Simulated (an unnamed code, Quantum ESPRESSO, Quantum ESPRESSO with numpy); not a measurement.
# Quantum ESPRESSO and the unnamed code on the carriers of Ba2SO (invented, CuAu-ordered zincblende type), part 3 of 5

How far can the band-edge numbers of Ba2SO (invented, CuAu-ordered zincblende type) be trusted? Compute them twice, with different programs.

Quantum ESPRESSO 7.5 and the unnamed code; DFT PBE, scalar-relativistic, plane waves, GBRV ultrasoft pseudopotentials (the session's first sound run).

So far. Step 2 (Ground state, Quantum ESPRESSO): At this level the gap is 2.15 eV on the k-mesh of the self-consistent run, which can miss the band edges.

## Step 4: Effective masses, Quantum ESPRESSO

Central differences along 13 directions give the curvature at each extremum. Two step lengths are used, which the caption names.

File bands.in:

```
&control
  verbosity = 'high'
   calculation = 'bands'
   prefix = 'x'
   outdir = './tmp'
   pseudo_dir = './pseudo'
/
&system
  nbnd = 26
   ibrav = 0
   nat = 4
   ntyp = 3
   ecutwfc = 45.0
   ecutrho = 270.0
   occupations = 'fixed'
/
&electrons
  diago_full_acc = .true.
  diago_thr_init = 1.0d-9
   conv_thr = 1.0d-12
   mixing_beta = 0.7
   electron_maxstep = 100
/
ATOMIC_SPECIES
 O      15.9990  O.upf
 S      32.0600  S.upf
 Ba    137.3270  Ba.upf
CELL_PARAMETERS angstrom
     4.584309580    0.000000000    0.000000000
     0.000000000    4.584309580    0.000000000
     0.000000000    0.000000000    6.472043862
ATOMIC_POSITIONS crystal
 O      0.000000000   0.000000000   0.000000000
 S      0.500000000   0.500000000   0.500000000
 Ba     0.000000000   0.500000000   0.201868694
 Ba     0.500000000   0.000000000   0.798131306
K_POINTS crystal
 159
   0.000000000  0.000000000  0.000000000 1
   0.005836924  0.000000000  0.000000000 1
   0.000000000  0.005836924  0.000000000 1
   0.000000000  0.000000000  0.008240462 1
   0.004127329  0.004127329  0.000000000 1
   0.004127329 -0.004127329  0.000000000 1
   0.004127329  0.000000000  0.005826887 1
   0.004127329  0.000000000 -0.005826887 1
      [... 151 more points cut here ...]
```

The run is started by

```bash
$ OMP_NUM_THREADS=1 mpirun -n 4 pw.x -nk 4 -in bands.in > bands.out
```

What it wrote:

```text
[banner, memory and clock lines left out]
Program PWSCF v.7.5

     Atomic positions and unit cell read from directory:
     ./tmp/x.save/

     Message from routine setup:
     using ibrav=0 with symmetry is DISCOURAGED, use correct ibrav instead

     G-vector sticks info

     bravais-lattice index     =            0
     lattice parameter (alat)  =       8.6631  a.u.
     unit-cell volume          =     917.8800 (a.u.)^3
     number of atoms/cell      =            4
     number of atomic types    =            3
     number of electrons       =        32.00
     number of Kohn-Sham states=           26
     kinetic-energy cutoff     =      45.0000  Ry
     charge density cutoff     =     270.0000  Ry
     Exchange-correlation= SLA  PW   PBE  PBE
                           (   1   4   3   4   0   0   0)

     celldm(1)=   8.663090  celldm(2)=   0.000000  celldm(3)=   0.000000
     celldm(4)=   0.000000  celldm(5)=   0.000000  celldm(6)=   0.000000

     crystal axes: (cart. coord. in units of alat)
               a(1) = (   1.000000   0.000000   0.000000 )
               a(2) = (   0.000000   1.000000   0.000000 )
               a(3) = (   0.000000   0.000000   1.411782 )

     reciprocal axes: (cart. coord. in units 2 pi/alat)
               b(1) = (  1.000000  0.000000  0.000000 )
               b(2) = (  0.000000  1.000000  0.000000 )
               b(3) = (  0.000000  0.000000  0.708325 )

     PseudoPot. # 1 for O  read from file:
     ./pseudo/O.upf
     Pseudo is Ultrasoft + core correction, Zval =  6.0
     Using radial grid of  737 points,  5 beta functions with:
                l(1) =   0
                l(2) =   0
                l(3) =   1
                l(4) =   1
                l(5) =   2
     Q(r) pseudized with  8 coefficients,  rinner =    0.900   0.900   0.900
                                                       0.900   0.900

     PseudoPot. # 2 for S  read from file:
     ./pseudo/S.upf
     Pseudo is Ultrasoft + core correction, Zval =  6.0
     Using radial grid of  907 points,  6 beta functions with:
                l(1) =   0
                l(2) =   0
                l(3) =   1
                l(4) =   1
                l(5) =   2
                l(6) =   2
     Q(r) pseudized with  8 coefficients,  rinner =    1.300   1.300   1.300
                                                       1.300   1.300

     PseudoPot. # 3 for Ba read from file:
     ./pseudo/Ba.upf
     Pseudo is Ultrasoft + core correction, Zval = 10.0
     Using radial grid of  907 points,  7 beta functions with:
                l(1) =   0
                l(2) =   0
                l(3) =   1
                l(4) =   1
                l(5) =   2
                l(6) =   2
                l(7) =   3
     Q(r) pseudized with  6 coefficients,  rinner =    1.700   1.700   1.700
                                                       1.700   1.700   1.700
                                                       1.700

     atomic species   valence    mass     pseudopotential
     O                 6.00    15.99900     O ( 1.00)
     S                 6.00    32.06000     S ( 1.00)
     Ba               10.00   137.32700     Ba( 1.00)

      8 Sym. Ops. (no inversion) found

   Cartesian axes

     site n.     atom                  positions (alat units)
         1        O      tau(   1) = (   0.0000000   0.0000000   0.0000000  )
         2        S      tau(   2) = (   0.5000000   0.5000000   0.7058908  )
         3        Ba     tau(   3) = (   0.0000000   0.5000000   0.2849945  )
         4        Ba     tau(   4) = (   0.5000000   0.0000000   1.1267871  )

   Crystallographic axes

     site n.     atom                  positions (cryst. coord.)
         1        O      tau(   1) = (  0.0000000  0.0000000  0.0000000  )
         2        S      tau(   2) = (  0.5000000  0.5000000  0.5000000  )
         3        Ba     tau(   3) = (  0.0000000  0.5000000  0.2018687  )
         4        Ba     tau(   4) = (  0.5000000  0.0000000  0.7981313  )

     number of k points=   159
                       cart. coord. in units 2pi/alat
        k(    1) = (   0.0000000   0.0000000   0.0000000), wk =   0.0125786
        k(    2) = (   0.0058369   0.0000000   0.0000000), wk =   0.0125786
        k(    3) = (   0.0000000   0.0058369   0.0000000), wk =   0.0125786
        k(    4) = (   0.0000000   0.0000000   0.0058369), wk =   0.0125786
        k(    5) = (   0.0041273   0.0041273   0.0000000), wk =   0.0125786
        k(    6) = (   0.0041273  -0.0041273   0.0000000), wk =   0.0125786
        [...]

                       cryst. coord.
        k(    1) = (   0.0000000   0.0000000   0.0000000), wk =   0.0125786
        k(    2) = (   0.0058369   0.0000000   0.0000000), wk =   0.0125786
        k(    3) = (   0.0000000   0.0058369   0.0000000), wk =   0.0125786
        k(    4) = (   0.0000000   0.0000000   0.0082405), wk =   0.0125786
        k(    5) = (   0.0041273   0.0041273   0.0000000), wk =   0.0125786
        k(    6) = (   0.0041273  -0.0041273   0.0000000), wk =   0.0125786
        [...]

     Dense  grid:    68759 G-vectors     FFT dimensions: (  45,  45,  64)

     Smooth grid:    37465 G-vectors     FFT dimensions: (  40,  40,  54)

     Check: negative core charge=   -0.000001

     The potential is recalculated from file :
     ./tmp/x.save/charge-density

     negative rho (up, down):  1.697E-01 0.000E+00
     Starting wfcs are   34 randomized atomic wfcs

     Band Structure Calculation
     Davidson diagonalization with overlap

     Computing kpt #:     1  of    40 on this pool

     Computing kpt #:     2  of    40 on this pool

     Computing kpt #:     3  of    40 on this pool

     Computing kpt #:     4  of    40 on this pool

     Computing kpt #:     5  of    40 on this pool
     c_bands:  1 eigenvalues not converged

     Computing kpt #:     6  of    40 on this pool

     Computing kpt #:     7  of    40 on this pool

     Computing kpt #:     8  of    40 on this pool

     Computing kpt #:     9  of    40 on this pool

     Computing kpt #:    10  of    40 on this pool

     Computing kpt #:    11  of    40 on this pool

     Computing kpt #:    12  of    40 on this pool

     Computing kpt #:    13  of    40 on this pool

     Computing kpt #:    14  of    40 on this pool

     Computing kpt #:    15  of    40 on this pool

     Computing kpt #:    16  of    40 on this pool

[...]
Computing kpt #:    33  of    40 on this pool

     Computing kpt #:    34  of    40 on this pool

     Computing kpt #:    35  of    40 on this pool

     Computing kpt #:    36  of    40 on this pool
     c_bands:  1 eigenvalues not converged

     Computing kpt #:    37  of    40 on this pool

     Computing kpt #:    38  of    40 on this pool

     Computing kpt #:    39  of    40 on this pool

     Computing kpt #:    40  of    40 on this pool

     ethr =  1.00E-09,  avg # of iterations = 61.4

     End of band structure calculation

          k = 0.0000 0.0000 0.0000 (  4679 PWs)   bands (ev):

   -21.2474 -21.1472 -10.3601  -6.9374  -6.6232  -6.6232  -6.3317  -6.2447
    -6.2447  -4.7370   3.3436   3.6635   3.7282   3.7282   4.5945   4.5945
     6.7990   8.0315   8.9186  10.1557  10.7227  10.7227  10.8981  11.6392
    11.9095  12.3918

          k = 0.0058 0.0000 0.0000 (  4665 PWs)   bands (ev):

   -21.2474 -21.1472 -10.3602  -6.9375  -6.6233  -6.6231  -6.3317  -6.2447
    -6.2445  -4.7369   3.3437   3.6636   3.7282   3.7282   4.5943   4.5944
     6.7995   8.0317   8.9185  10.1542  10.7230  10.7238  10.8980  11.6395
    11.9097  12.3913

          k = 0.0000 0.0058 0.0000 (  4665 PWs)   bands (ev):

   -21.2474 -21.1472 -10.3602  -6.9375  -6.6233  -6.6231  -6.3317  -6.2447
    -6.2445  -4.7369   3.3437   3.6636   3.7282   3.7282   4.5943   4.5944
     6.7995   8.0317   8.9185  10.1542  10.7230  10.7238  10.8980  11.6395
    11.9097  12.3912

          k = 0.0000 0.0000 0.0058 (  4679 PWs)   bands (ev):

   -21.2474 -21.1472 -10.3601  -6.9375  -6.6231  -6.6231  -6.3317  -6.2447
    -6.2447  -4.7369   3.3436   3.6633   3.7283   3.7283   4.5943   4.5943
     6.7996   8.0315   8.9191  10.1558  10.7229  10.7229  10.8961  11.6404
    11.9090  12.3919

     [... levels at further points cut ...]
          k = 0.0126-0.0126-0.0126 (  4675 PWs)   bands (ev):

   -21.2473 -21.1473 -10.3607  -6.9387  -6.6240  -6.6233  -6.3316  -6.2448
    -6.2432  -4.7359   3.3439   3.6633   3.7272   3.7311   4.5919   4.5930
     6.8067   8.0333   8.9199  10.1428  10.7232  10.7377  10.8882  11.6468
    11.9085  12.3840

     XML data file, pseudopotentials, collected wavefunctions
```

This step gave:

- gap: 2.146 eV
- least direct gap at the extrema: 2.204 eV

Principal masses from central differences at 0.008 and 0.03 1/Å; none where several bands meet, where no mass tensor could be fitted or where the gap at the point is too small for a parabola; 0.04 and 0.08 1/Å away from Γ, extrapolated to zero step, since the plane-wave count jumps with k. Band extrema:

| band | point | k1 | k2 | k3 | valleys in the zone | degeneracy | E - E_VBM (eV) | direct gap there (eV) | m1 (m_e) | m2 (m_e) | m3 (m_e) | DOS mass of one valley (m_e) | conductivity mass (m_e) | non-parabolicity (1/eV) |
| --- | --- | --- | --- | --- | --- | --- | --- | --- | --- | --- | --- | --- | --- | --- |
| conduction | Γ | 0 | 0 | 0 | 1 | 1 | 2.146 | 2.204 | 0.378 | 0.483 | 0.483 | 0.445 | 0.442 | - |
| valence | A | -0.5 | -0.5 | 0.5 | 1 | 1 | 0 | 3.339 | - | - | - | - | - | - |
| valence | Γ | 0 | 0 | 0 | 1 | 2 | -0.0581 | 2.204 | - | - | - | - | - | - |

Cartesian directions of the cell. Directional masses, by row:

```csv
band,point,branch from the edge,offset from the edge (eV),m along 100 (m_e),m along 010 (m_e),m along 001 (m_e),m along 110 (m_e),m along 101 (m_e),m along 011 (m_e),m along 111 (m_e)
conduction,Γ,1,0,0.483,0.483,0.378,0.483,0.424,0.424,0.442
valence,A,1,0,1.5,1.5,-,1.5,2.98,2.98,2.25
valence,Γ,1,0,2.62,2.62,1.48,3.29,1.89,1.89,2.35
valence,Γ,2,0,1.43,1.43,1.48,1.29,1.46,1.46,1.34
```

The refined gap is 2.146 eV, within a few meV of the value on the ground-state mesh. Spin–orbit coupling is left out, and with these heavy atoms it can move the edges and change the masses.

## Step 5: Transport from the interpolated bands, Quantum ESPRESSO

Boltzmann transport with one relaxation time: doping only moves the chemical potential, and τ drops out of the Seebeck and Hall coefficients.

This step: DFT PBE, scalar-relativistic, plane waves, GBRV ultrasoft pseudopotentials (Quantum ESPRESSO with numpy post-processing).

Numbers from this step:

```yaml
hole_density_of_states_mass_at_300_k: 6.24 m_e, all valleys
electron_density_of_states_mass_at_300_k: 0.459 m_e, all valleys; rough where light
gap_used: 2.146 eV
```

Mean of the diagonal. Seebeck coefficient against n-type doping:

```csv
n-type doping (cm^-3),300 K (μV/K),600 K (μV/K),900 K (μV/K)
1.0e17,-590,-682,-737
1.0e18,-392,-484,-539
3.0e18,-299,-390,-445
1.0e19,-202,-288,-342
3.0e19,-125,-201,-252
1.0e20,-63.9,-118,-161
3.0e20,-32.5,-64.8,-94.9
1.0e21,-16,-32.2,-49
```

Mean of the diagonal. The Seebeck coefficient by p-type doping:

| p-type doping (cm^-3) | 300 K (μV/K) | 600 K (μV/K) | 900 K (μV/K) |
| --- | --- | --- | --- |
| 1.0e17 | 944 | 1013 | 1050 |
| 1.0e18 | 745 | 815 | 852 |
| 3.0e18 | 650 | 720 | 757 |
| 1.0e19 | 547 | 617 | 653 |
| 3.0e19 | 452 | 522 | 559 |
| 1.0e20 | 348 | 418 | 455 |
| 3.0e20 | 254 | 324 | 360 |
| 1.0e21 | 153 | 221 | 258 |

Settings: bands on 12×12×10 points, 1093 star functions (5 a point), sums on 72×72×50; no shift of the gap.

## Step 6: Deformation potentials, Quantum ESPRESSO

Levels of different cells share no zero. Differences between bands need none; single edges are taken against the potential at the nuclei and a deep semicore band.

Numbers from this step:

```
modulus for uniform scaling (Voigt)     : 36.8 GPa
conduction volume potential             : 1.23 eV, from the deepest semicore band
valence volume potential                : 3.496 eV, from the deepest semicore band
longitudinal constants                  : 51, 51, 38 GPa, along x, y and z of the run's Cartesian frame, ions relaxed
effective acoustic potentials           : 1.23, 3.35 eV, electrons and holes, as the scattering model takes them: the volume part, with a shear part where a uniaxial potential or b and d were obtained; below cubic symmetry the r.m.s. over the strain directions that were run, each counted once
bulk modulus                            : 36.5 GPa
volume deformation potential of the gap : -2.266 eV, dE_gap/dlnV
pressure coefficient of the gap         : 60.3 meV/GPa
```

Central differences at +-0.01; hydro per unit volume strain; mean over a degenerate set; potential at the nuclei: smooth potential under a Gaussian of 0.2 Å, mean over atoms; neither reference gives absolute potentials. Deformation, by row:

| strain | band | point | kx (Å⁻¹) | ky (Å⁻¹) | kz (Å⁻¹) | dE/d(strain), from the electrostatic potential at the nuclei (eV) | the same from the deepest semicore band (eV) | lowest branch less the mean (eV) | highest branch less the mean (eV) |
| --- | --- | --- | --- | --- | --- | --- | --- | --- | --- |
| hydro | conduction | Γ | 0 | 0 | 0 | 0.321 | 1.23 | - | - |
| hydro | valence | A | -0.685 | -0.685 | -0.485 | 2.587 | 3.496 | - | - |
| xx | conduction | Γ | 0 | 0 | 0 | 0.737 | 1.712 | - | - |
| xx | valence | A | -0.685 | -0.685 | -0.485 | 3.115 | 4.09 | - | - |
| zz | conduction | Γ | 0 | 0 | 0 | -0.521 | 0.327 | - | - |
| zz | valence | A | -0.685 | -0.685 | -0.485 | 1.533 | 2.38 | - | - |

One per cent more volume, by uniform scaling, moves the gap of 2.15 eV by -23 meV.

(Continued in part 4 of 5.)

[Launcher and loader lines and one remark on files are left out of these logs.]

[Logs are printed without paths, hosts, clocks, repeated set-up lines and the standing remarks that a program may print on its own settings, such as how far it seeks lower states.]

[Hosts, paths, dates, database ids (printed as entryN), source tags and the programs' standing remarks are cut or masked in the printed files.]
